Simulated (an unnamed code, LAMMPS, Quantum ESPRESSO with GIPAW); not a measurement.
# What 31P, 7Li and 17O NMR sees in a model phosphate glass

The model is a phosphate glass of 46 atoms, P8Li12O26, relaxed by DFT.

```
atom      surroundings    further  mean bond (Å)  bridge angle (°)
  P1                Q2   next 2 P          1.555               154
  P2                Q1   next 1 P          1.561               147
  P3                Q2   next 2 P          1.556               152
  P4                Q2   next 2 P          1.556               151
  P5                Q1   next 1 P          1.558               143
  P6                Q1   next 1 P          1.562               140
  P7                Q1   next 1 P          1.559               150
  P8                Q2   next 2 P          1.554               153
 Li9             Li[3]          -          1.870                 -
Li10             Li[4]          -          2.102                 -
Li11             Li[4]          -          2.001                 -
Li12             Li[4]          -          2.033                 -
Li13             Li[4]          -          2.047                 -
Li14             Li[4]          -          1.954                 -
Li15             Li[3]          -          1.876                 -
Li16             Li[4]          -          2.065                 -
Li17             Li[4]          -          2.089                 -
Li18             Li[4]          -          2.038                 -
Li19             Li[4]          -          1.978                 -
Li20             Li[4]          -          1.952                 -
 O21    bridging P-O-P          -          1.606               159
 O22  non-bridging P-O  near 3 Li          1.544                 -
 O23    bridging P-O-P          -          1.614               147
 O24    bridging P-O-P          -          1.609               150
 O25  non-bridging P-O  near 2 Li          1.513                 -
 O26  non-bridging P-O  near 3 Li          1.540                 -
 O27  non-bridging P-O  near 2 Li          1.515                 -
 O28  non-bridging P-O  near 2 Li          1.528                 -
 O29    bridging P-O-P          -          1.627               140
 O30  non-bridging P-O  near 2 Li          1.516                 -
 O31  non-bridging P-O  near 2 Li          1.500                 -
 O32  non-bridging P-O  near 3 Li          1.555                 -
 O33  non-bridging P-O  near 3 Li          1.553                 -
 O34  non-bridging P-O  near 2 Li          1.498                 -
 O35    bridging P-O-P          -          1.620               143
 O36    bridging P-O-P          -          1.605               161
 O37  non-bridging P-O  near 2 Li          1.505                 -
 O38  non-bridging P-O  near 2 Li          1.514                 -
 O39  non-bridging P-O  near 3 Li          1.535                 -
 O40  non-bridging P-O  near 3 Li          1.561                 -
 O41  non-bridging P-O  near 2 Li          1.525                 -
 O42  non-bridging P-O  near 1 Li          1.492                 -
 O43  non-bridging P-O  near 2 Li          1.539                 -
 O44  non-bridging P-O  near 3 Li          1.541                 -
 O45  non-bridging P-O  near 2 Li          1.505                 -
 O46  non-bridging P-O  near 2 Li          1.509                 -
```

**Question.** What NMR parameters does DFT with PBE give for these sites (GIPAW shieldings, PAW field gradients)?

To turn shieldings into shifts, lines fitted to measured solids are used. 31P: δ = (280.8 − σ) / 1.327, zero at 85 % H3PO4, fitted to 6 measured sites in AlPO4, BPO4, CaHPO4·2H2O, GaPO4, Li3PO4 and NH4H2PO4, with a scatter of 0.93 ppm (standard error over the points kept); 7Li: δ = (88.02 − σ), zero at aqueous Li+, fitted to 7 measured sites in Li2CO3, Li2O, Li2S, Li2Si2O5, Li3PO4, LiF and SrLi2SiO4, with a scatter of 0.56 ppm (standard error over the points kept); 17O: δ = (263.5 − σ) / 1.182, zero at liquid water, fitted to 7 measured sites in Al2O3, Li2SO4·H2O, MgO, Na2Si2O5 and SiO2, with a scatter of 5.0 ppm (standard error over the points kept). Those crystals were relaxed in atoms and cell by the unnamed code on the PAW set used for this model (soft_1). The σ that goes into the lines is σ_iso plus the shape term of a spherical sample, 7.1 ppm here. Of the shifts, some of 31P (fitted from -29.55 to 10.8 ppm), some of 7Li (fitted from -0.65 to 2.8 ppm) and some of 17O (fitted from -8 to 109 ppm) lie beyond the fitted range, where the error can exceed the scatter.

σ_iso holds no macroscopic shape term. C_Q is for 7Li and 17O.

```
atom  σ_iso (ppm)  span (ppm)  δ_iso (ppm)  C_Q (MHz)   η_Q
  P1        316.4       253.5        -32.2          -     -
  P2        280.5       139.3         -5.2          -     -
  P3        312.4       234.4        -29.2          -     -
  P4        315.9       226.6        -31.8          -     -
  P5        291.2       191.4        -13.2          -     -
  P6        279.0       144.4         -4.0          -     -
  P7        286.5       166.9         -9.7          -     -
  P8        320.3       266.6        -35.1          -     -
 Li9        81.38        19.4        -0.45     -0.413  0.55
Li10        82.84        13.2        -1.91     -0.231  0.84
Li11        81.71        10.8        -0.79     -0.157  0.61
Li12        82.72         4.9        -1.79      0.125  0.47
Li13        82.93         6.3        -2.01     -0.108  0.72
Li14        81.98         6.6        -1.05      0.143  0.73
Li15        81.34        15.8        -0.42     -0.377  0.41
Li16        82.05        18.2        -1.12     -0.265  0.73
Li17        82.53         7.7        -1.60     -0.215  0.98
Li18        82.80         5.0        -1.87     -0.147  0.44
Li19        81.99         7.6        -1.06     -0.200  0.12
Li20        82.01         4.4        -1.08     -0.137  0.24
 O21        132.1           -        105.2      -9.96  0.12
 O22        160.0           -         81.6      -5.55  0.30
 O23        131.3           -        105.9      -9.57  0.25
 O24        131.5           -        105.7      -9.68  0.13
 O25        156.7           -         84.3      -5.98  0.27
 O26        157.4           -         83.8      -5.63  0.23
 O27        160.1           -         81.5      -5.98  0.19
 O28        162.5           -         79.4      -5.71  0.27
 O29        123.8           -        112.2      -9.39  0.26
 O30        149.4           -         90.5      -5.57  0.17
 O31        155.5           -         85.4      -5.95  0.28
 O32        158.5           -         82.9      -5.53  0.16
 O33        167.1           -         75.6      -5.75  0.09
 O34        159.7           -         81.8      -5.99  0.17
 O35        121.6           -        114.1      -9.27  0.26
 O36        134.1           -        103.5     -10.16  0.08
 O37        163.1           -         79.0      -5.85  0.09
 O38        165.0           -         77.3      -5.97  0.24
 O39        162.0           -         79.9      -5.61  0.19
 O40        162.9           -         79.2      -5.87  0.10
 O41        165.6           -         76.9      -5.98  0.20
 O42        153.8           -         86.8      -5.19  0.18
 O43        149.0           -         90.9      -5.56  0.21
 O44        156.2           -         84.8      -5.56  0.19
 O45        167.7           -         75.0      -5.85  0.23
 O46        159.7           -         81.8      -5.62  0.38
```

The mean 31P shift falls with the number of bridging anions, by 24 ppm per bridge from Q1 to Q2, the order on which Qn assignments rest. The 7Li shift falls as the mean bond lengthens (correlation -0.84 over 12 atoms). Non-bridging oxygens have smaller couplings than bridging ones (mean P_Q 5.8 against 9.7 MHz), as their bonds to the modifiers are more ionic. The shares of structural units belong to this one small cell, cooled at 50 K/ps, and are not those of a real glass; strain and the lack of motion tend to raise C_Q of tetrahedral and modifier sites. In tests on four oxide crystals this set-up gave field gradients 4 to 9 % above those of a second PAW code at oxygen, and 6 % below at Al in corundum. The response used a single k-point, (¼, ¼, ¼). In tests on three oxide cells of about 25 atoms that left errors of 1 to 3.5 ppm on Si and Al, under 1 ppm on B, Li and H and 5 to 12 ppm on O (r.m.s., against a shifted 2×2×2 mesh); other nuclei were not tested. Spans missed by up to 10 ppm on Si and Al and by tens of ppm on O, so none are given for anions.

Wall times in the study that this comes from, which may hold more runs than are used here (PBE, Li6P4O13, 46 atoms), on shared hosts:

| program | run | k-mesh | cutoff | hardware | wall time |
| --- | --- | --- | --- | --- | --- |
| unnamed code | SCF and fields at the nuclei | 2×2×2 | 420 eV | 4 threads of Arm Neoverse V1 | 28 s |

Each time is that of one step. Some steps read the files of earlier runs, which need not all be listed here.

[Logs are printed without paths, hosts, clocks, repeated set-up lines and the standing remarks that a program may print on its own settings, such as how far it seeks lower states.]

[Hosts, paths, dates, database ids (printed as entryN), source tags and the programs' standing remarks are cut or masked in the printed files.]

[Where a shifted k mesh is named, it is that of the shielding runs; field gradients and relaxations by the unnamed code can have run on the unshifted mesh.]

[This study's Quantum ESPRESSO runs used a patched development version (8.0dev).]
